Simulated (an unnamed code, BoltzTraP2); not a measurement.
# Band extrema and thermoelectric coefficients of BiB (invented, wurtzite type)

Aim: where do the bands of BiB (invented, wurtzite type) have their extrema, how heavy are electrons and holes, and what Seebeck coefficient follows?

Program: the unnamed code. Level of theory: DFT PBE, scalar-relativistic, plane waves, PAW. Results are calculated unless marked as measured.

Most raw output is cut from this account.

**1. The starting structure**

The structure is hexagonal, space group P6_3mc (No. 186). The conventional cell has a = 3.838 Å, b = 3.838 Å, c = 6.267 Å, α = 90.00°, β = 90.00°, γ = 120.00°. Nearest to B lie 4 Bi at 2.35 Å. Nearest to Bi lie 4 B at 2.35 Å. Farther neighbours are not listed.

**2. A first look on a coarse mesh**

A cheap first run: it tells metal from semiconductor and sets the mesh and the occupations of what follows.

The input, input.yaml:

```yaml
crystal:
  lattice:
    - [3.837532, 0.0, 0.0]
    - [-1.918766, 3.3234, 0.0]
    - [0.0, 0.0, 6.26669]
  atoms:
    - { symbol: B, position: [0.333333, 0.666667, 0.0] }
    - { symbol: B, position: [0.666667, 0.333333, 0.5] }
    - { symbol: Bi, position: [0.333333, 0.666667, 0.375] }
    - { symbol: Bi, position: [0.666667, 0.333333, 0.875] }
kpoints:
  mp_grid: { grid: [6, 6, 4] }
hamiltonian:
  xc: pbe
scf:
  occupations: { method: gaussian, width: 0.1 }
output:
  forces: true
  stress: true
  eigenvalues: true
```

Started as:

```console
$ dft run input.yaml --threads 2 --pin off --max-ram 5120MiB --backend cpu --events-out ev --progress --plain --runs-dir out
```

It took 1.4 s on 2 threads of Arm Neoverse V2, shared host; peak memory 0.3 GiB.

Numbers from this step:

```
free energy                         : -25101.6358 eV
energy at zero smearing             : -25101.6353 eV
smearing term TS                    : 9.08e-4 eV
pressure                            : 3.975 GPa
energy per atom                     : -6275.4088 eV
volume per atom                     : 19.98 Å³
VBM k                               : 0, 0, 0
CBM k                               : 0, 0, 0
gap on the ground-state mesh        : 0.08734 eV
direct gap on the ground-state mesh : 0.08734 eV
```

The cell starts compressed (4.0 GPa), and the mesh shows a gap of 0.09 eV.

**3. Relaxing the structure, k-mesh 12×12×6, smearing width 0.01 eV**

Band edges move by tens of meV for each per cent of volume, so cell and ions are relaxed before anything is read from the bands.

input.yaml, the sections that differ from step 2:

```yaml
kpoints:
  mp_grid: { grid: [12, 12, 6] }
scf:
  occupations: { method: gaussian, width: 0.01 }
relax:
  adjacent_minimum: "off"
  f_tol: 0.005
  max_steps: 80
  cell: { stress_tol: 0.05 }
# crystal, hamiltonian, output: as in step 2
```

Elapsed: 30 s, on 2 threads; peak memory 0.41 GiB.

The steps of the relaxation:

```
step  energy less that of the first step (eV)  largest force component (eV/Å)  pressure (GPa)  volume (Å³)
   1                                   0.0000                          0.0452            4.01        79.92
   2                                  -0.0309                          0.1272           -1.53        85.76
   3                                  -0.0467                          0.0455           -0.38        84.36
   4                                  -0.0483                          0.0027           -0.01        83.91
  5*                                  -0.0506                          0.0026            0.00        83.91
```

Relaxation steps marked * repeat the geometry before them on a plane-wave basis chosen anew for their cell, so energy and pressure can jump there.

The run keeps the 12 symmetry operations that it works with, so distortions that break them were not tested.

```csv
"conventional cell, symmetrised",before,after,change
a (Å),3.838,3.889,+1.3 %
b (Å),3.838,3.889,+1.3 %
c (Å),6.267,6.407,+2.2 %
volume (Å³/atom),19.98,20.98,+5.0 %
```

Final coordinates:

```xyz
4
Lattice="3.8887 0.0000 0.0000 -1.9443 3.3677 0.0000 0.0000 0.0000 6.4075" Properties=species:S:1:pos:R:3 pbc="T T T"
B     0.0000    2.2451    0.0005
B     1.9443    1.1226    3.2043
Bi    0.0000    2.2451    2.4023
Bi    1.9443    1.1226    5.6060
```

Numbers from this step:

- free energy: -25101.7160 eV
- pressure: 0.003003 GPa
- energy per atom: -6275.4290 eV
- volume per atom: 20.98 Å³
- gap on the ground-state mesh: 0.02527 eV
- direct gap on the ground-state mesh: 0.02527 eV

The relaxation ends with a largest force component of 0.0026 eV/Å and a pressure of 0.00 GPa.

**4. Relaxation, k-mesh 12×12×8, smearing width 0.1 eV**

This relaxation starts from the cell in which the run before ended, with a plane-wave basis chosen for that cell.

The input, input.yaml:

```yaml
crystal:
  lattice:
    - [3.888693714, 0.0, 0.0]
    - [-1.944346857, 3.3677075438, 0.0]
    - [0.0, 0.0, 6.4074977329]
  atoms:
    - { symbol: B, position: [0.3333333333, 0.6666666667, 8.07054e-05] }
    - { symbol: B, position: [0.6666666667, 0.3333333333, 0.5000807054] }
    - { symbol: Bi, position: [0.3333333333, 0.6666666667, 0.3749192946] }
    - { symbol: Bi, position: [0.6666666667, 0.3333333333, 0.8749192946] }
kpoints:
  mp_grid: { grid: [12, 12, 8] }
hamiltonian:
  xc: pbe
scf:
  occupations: { method: gaussian, width: 0.1 }
output:
  forces: true
  stress: true
  eigenvalues: true
  write_density: true
  write_potential: true
  elf: true
  volumetric_format: npy
relax:
  adjacent_minimum: "off"
  f_tol: 0.005
  max_steps: 80
  cell: { stress_tol: 0.05 }
```

Run time: 17 s. Hardware: 2 threads; peak memory 0.43 GiB.

Little changed from the start: no atom moved by 0.005 Å and no cell edge by 0.1 %.

This step gave:

```yaml
free_energy: -25101.7163 eV
energy_at_zero_smearing: -25101.7162 eV
pressure: 0.01490 GPa
gap_on_the_ground_state_mesh: 0.02558 eV
direct_gap_on_the_ground_state_mesh: 0.02558 eV
```

For the gap on the ground-state mesh, step 3 gave 0.0253 eV; this run, with k-mesh 12×12×8 and smearing width 0.1 eV, gives 0.0256 eV.

**5. Tight relaxation**

The runs that follow take small differences, which need a base closer to rest than an ordinary relaxation gives.

input.yaml, the sections that differ from step 4:

```yaml
scf:
  occupations: { method: fermi_dirac, width: 0.025 }
output:
  forces: true
  stress: true
  eigenvalues: true
relax:
  adjacent_minimum: "off"
  f_tol: 0.001
  max_steps: 60
  cell: { stress_tol: 0.01 }
# crystal, kpoints, hamiltonian: as in step 4
```

Run time: 29 s. Hardware: 2 threads; peak memory 0.44 GiB; 57 s of CPU time.

Little changed from the start: no atom moved by 0.005 Å and no cell edge by 0.1 %.

This step gave:

```yaml
free_energy: -25101.7162 eV
pressure: -2.54e-5 GPa
gap_on_the_ground_state_mesh: 0.02521 eV
direct_gap_on_the_ground_state_mesh: 0.02521 eV
```

**6. Bands over the whole zone**

A mesh of 18×18×10 points at fixed density shows where the extrema lie and feeds the interpolation.

The input, input.yaml:

```yaml
crystal:
  lattice:
    - [3.888871816, 0.0, 0.0]
    - [-1.944435908, 3.3678617847, 0.0]
    - [0.0, 0.0, 6.4079218904]
  atoms:
    - { symbol: B, position: [0.3333333333, 0.6666666667, 9.32205e-05] }
    - { symbol: B, position: [0.6666666667, 0.3333333333, 0.5000932205] }
    - { symbol: Bi, position: [0.3333333333, 0.6666666667, 0.3749067795] }
    - { symbol: Bi, position: [0.6666666667, 0.3333333333, 0.8749067795] }
kpoints:
  mp_grid: { grid: [12, 12, 8] }
  band_path:
    path:
      - [[0.0, 0.0, 0.0], [0.5, 0.0, 0.0], [0.33333333, 0.33333333, 0.0], [0.0, 0.0, 0.0], [0.0, 0.0, 0.5], [0.5, 0.0, 0.5], [0.33333333, 0.33333333, 0.5], [0.0, 0.0, 0.5]]
      - [[0.5, 0.0, 0.5], [0.5, 0.0, 0.0]]
      - [[0.33333333, 0.33333333, 0.5], [0.33333333, 0.33333333, 0.0]]
    npoints: 8
hamiltonian:
  xc: pbe
scf:
  occupations: { method: fermi_dirac, width: 0.025 }
  n_extra_bands: 10
output:
  eigenvalues: true
  boltztrap: { nscf_kmesh: [18, 18, 10] }
checkpoint:
  read: start.run
  write: ck
  compress: false
  write_wavefunctions: false
  write_every: 100000
```

Run time: 28 s. Hardware: 2 threads; peak memory 0.48 GiB; 55 s of CPU time.

Electronic bands along the path, in eV, zero at the Fermi level of the run; # counts the bands kept:

```csv
point,#3,#4,#5,#6,#7,#8,#9,#10
Γ,-1.70,-0.23,-0.02,-0.02,0.01,0.20,2.51,2.51
halfway,-3.92,-2.76,-1.46,-1.00,0.92,1.58,3.39,3.41
M,-5.03,-3.48,-3.09,-1.70,0.59,1.58,3.15,4.06
halfway,-5.08,-4.22,-3.24,-2.80,2.12,2.13,2.60,4.71
K,-5.58,-3.83,-3.83,-3.59,1.53,3.26,3.26,5.75
halfway,-4.42,-3.61,-1.74,-1.62,1.91,2.05,2.95,3.17
Γ,-1.70,-0.23,-0.02,-0.02,0.01,0.20,2.51,2.51
halfway,-1.52,-1.52,-0.38,-0.38,0.18,1.21,2.87,2.87
A,-1.02,-1.02,-1.02,-1.02,0.68,0.68,3.61,3.61
halfway,-3.11,-3.11,-2.04,-2.04,1.28,1.28,3.36,3.36
L,-2.81,-2.81,-2.74,-2.74,0.58,0.58,2.31,2.31
halfway,-4.01,-4.01,-2.46,-2.46,1.21,1.21,3.24,3.24
H,-4.78,-4.78,-2.31,-2.31,1.36,1.36,4.01,4.01
halfway,-3.02,-3.02,-2.81,-2.81,1.99,1.99,3.36,3.36
A,-1.02,-1.02,-1.02,-1.02,0.68,0.68,3.61,3.61
jump to L,-2.81,-2.81,-2.74,-2.74,0.58,0.58,2.31,2.31
halfway,-4.26,-3.28,-2.56,-2.06,0.70,0.72,3.04,3.42
M,-5.03,-3.48,-3.09,-1.70,0.59,1.58,3.15,4.06
jump to H,-4.78,-4.78,-2.31,-2.31,1.36,1.36,4.01,4.01
halfway,-5.37,-4.01,-3.13,-3.13,2.30,2.39,2.39,5.00
K,-5.58,-3.83,-3.83,-3.59,1.53,3.26,3.26,5.75
```

No band crosses the Fermi level on this path.

**7. Search between mesh points**

An extremum need not lie on a mesh point. Small steps around each candidate give slope and curvature, and a Newton step moves towards the true extremum.

input.yaml, the sections that differ from step 6:

```yaml
kpoints:
  mp_grid: { grid: [12, 12, 8] }
output:
  eigenvalues: true
  eigenstates:
    kpoints:
      - [0.0, -0.5, 0.4]
      - [0.030344251, -0.515172126, 0.4]
      - [0.0, -0.473721108, 0.4]
      - [0.0, -0.5, 0.45]
      - [0.021456626, -0.49214633, 0.4]
      - [0.021456626, -0.529310296, 0.4]
      - [0.021456626, -0.510728313, 0.435355339]
      - [0.021456626, -0.510728313, 0.364644661]
      - [0.0, -0.481418017, 0.435355339]
      - [0.0, -0.481418017, 0.364644661]
      - [-0.030344251, -0.484827874, 0.4]
      - [0.0, -0.526278892, 0.4]
      - [0.0, -0.5, 0.35]
      - [-0.021456626, -0.50785367, 0.4]
      - [-0.021456626, -0.470689704, 0.4]
      - [-0.021456626, -0.489271687, 0.364644661]
      - [-0.021456626, -0.489271687, 0.435355339]
      - [0.0, -0.518581983, 0.364644661]
      - [0.0, -0.518581983, 0.435355339]
# crystal, hamiltonian, scf, checkpoint: as in step 6
```

Wall time 9.2 s (2 threads); peak memory 0.42 GiB.

**8. Locating the extrema**

input.yaml, the sections that differ from step 7:

```yaml
output:
  eigenvalues: true
  eigenstates:
    kpoints:
      - [0.0, -0.5, 0.382937039]
      - [0.01011475, -0.505057375, 0.382937039]
      - [0.0, -0.491240369, 0.382937039]
      - [0.0, -0.5, 0.399603706]
      - [0.007152209, -0.49738211, 0.382937039]
      - [0.007152209, -0.509770099, 0.382937039]
      - [0.007152209, -0.503576104, 0.394722152]
      - [0.007152209, -0.503576104, 0.371151926]
      - [0.0, -0.493806006, 0.394722152]
      - [0.0, -0.493806006, 0.371151926]
      - [-0.01011475, -0.494942625, 0.382937039]
      - [0.0, -0.508759631, 0.382937039]
      - [0.0, -0.5, 0.366270373]
      - [-0.007152209, -0.50261789, 0.382937039]
      - [-0.007152209, -0.490229901, 0.382937039]
      - [-0.007152209, -0.496423896, 0.371151926]
      - [-0.007152209, -0.496423896, 0.394722152]
      - [0.0, -0.506193994, 0.371151926]
      - [0.0, -0.506193994, 0.394722152]
# crystal, kpoints, hamiltonian, scf, checkpoint: as in step 7
```

Elapsed: 9.2 s, on 2 threads; peak memory 0.43 GiB.

**9. Effective masses**

Central differences along 13 directions give the curvature at each extremum. Two step lengths are used, which the caption names.

input.yaml, the sections that differ from step 8:

```yaml
output:
  eigenvalues: true
  eigenstates:
    kpoints:
      - [0.0, 0.0, 0.0]
      - [0.004951465, -0.002475733, 0.0]
      - [0.0, 0.004288095, 0.0]
      - [0.0, 0.0, 0.00815882]
      - [0.003501215, 0.001281534, 0.0]
      - [0.003501215, -0.004782748, 0.0]
      - [0.003501215, -0.001750607, 0.005769157]
      - [0.003501215, -0.001750607, -0.005769157]
      [... 204 more points cut here ...]
# crystal, kpoints, hamiltonian, scf, checkpoint: as in step 8
```

Run time: 25 s. Hardware: 2 threads; peak memory 0.47 GiB; 49 s of CPU time.

This step gave:

* gap: 0.0252 eV
* least direct gap at the extrema: 0.0252 eV

Principal masses from central differences at 0.008 and 0.03 1/Å; none where several bands meet, where no mass tensor could be fitted or where the gap at the point is too small for a parabola; further search points (duplicates, points on the flank of a listed extremum, points without a mass tensor) are left out. Band extrema:

```csv
band,point,k1,k2,k3,valleys in the zone,degeneracy,E - E_VBM (eV),direct gap there (eV),m1 (m_e),m2 (m_e),m3 (m_e),DOS mass of one valley (m_e),conductivity mass (m_e),non-parabolicity (1/eV)
conduction,Γ,0,0,0,1,1,0.0252,0.0252,-,-,-,-,-,-
conduction,M,0,-0.5,0,3,1,0.6108,2.293,0.13,1.54,1.93,0.729,0.338,-
valence,Γ,0,0,0,1,2,0,0.0252,-,-,-,-,-,-
```

Cartesian directions of the cell. Directional masses, by row:

```csv
band,point,branch from the edge,offset from the edge (eV),m along 100 (m_e),m along 010 (m_e),m along 001 (m_e),m along 110 (m_e),m along 101 (m_e),m along 011 (m_e),m along 111 (m_e)
conduction,Γ,1,0,0.0918,0.0918,1.33,0.0918,0.172,0.172,0.133
conduction,M,1,0,0.13,1.93,1.55,0.243,0.239,1.73,0.338
valence,Γ,1,0,0.543,0.543,0.532,0.543,0.537,0.537,0.539
```

The band alignment (eV, zero at the valence-band maximum):

|  | energy (eV) |
| --- | --- |
| conduction Γ | 0.03 |
| conduction general | 0.41 |
| conduction M | 0.61 |
| valence Γ | 0.00 |
| valence Γ | 0.00 |

The refined gap is 0.025 eV, within a few meV of the value on the ground-state mesh. Spin–orbit coupling is left out, and with these heavy atoms it can move the edges and change the masses.

(Part 1 of 2 ends here.)

[Launcher and loader lines and one remark on files are left out of these logs.]

[Logs are printed without paths, hosts, clocks, repeated set-up lines and the standing remarks that a program may print on its own settings, such as how far it seeks lower states.]

[Hosts, paths, dates, database ids (printed as entryN), source tags and the programs' standing remarks are cut or masked in the printed files.]
